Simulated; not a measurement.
Entries from a set of simulations; values are calculated unless marked as measured.

### Al(111) + 1 layer Ti(0001) / 5.0 Å vacuum / Al(111) under bias

The cell holds 23 atoms: 22 Al and 1 Ti. Its edges and angles: a = 2.862 Å, b = 2.862 Å, c = 68.155 Å, α = 90.0°, β = 90.0°, γ = 120.0°. It derives from Al and Ti. Regions: left lead, 12 atoms (11 Al and 1 Ti); right lead, 11 atoms (11 Al). Vacuum lies along c.

- method: plane-wave DFT, PBE, PAW files; density and current solved under bias between two reservoirs (Landauer), atoms on ideal sites (and 1 further level or step)
- program: unnamed code
- settings of one run: cutoff 420 eV, 8×8×1 k-mesh, Fermi-Dirac occupations, smearing width 0.1 eV, lead face Al(111), overlayer Ti(0001), overlayer layers 1, gap 5 A, plane to plane
- cost: 2 runs, 4.7 min in all on 4 threads of Arm Neoverse V1, shared host (the runs of this entry)
- notes: The program’s warnings: xc potential rough in thin density. On every other k-point the current differs by up to 9.8 % (at -1 V), a sign, though no proof, that the mesh serves.
- conductance at 0 V: 2.7e14 S/m²
- current density at -1 V: -1.21e14 A/m²
- current density at -0.5 V: -8.81e13 A/m²
- current density at 0.5 V: 1.09e14 A/m²
- current density at 1 V: 1.69e14 A/m²
- voltage drop at 1 V: 0.890 V

The junction passes 1.7e14 A/m² at 1 V and has a conductance of 2.7e14 S/m² at 0 V. With 0.24 G0 per surface cell the junction lies between tunnelling and contact.

[Hosts, paths, dates, database ids (printed as entryN), source tags and the programs' standing remarks are cut or masked in the printed files.]
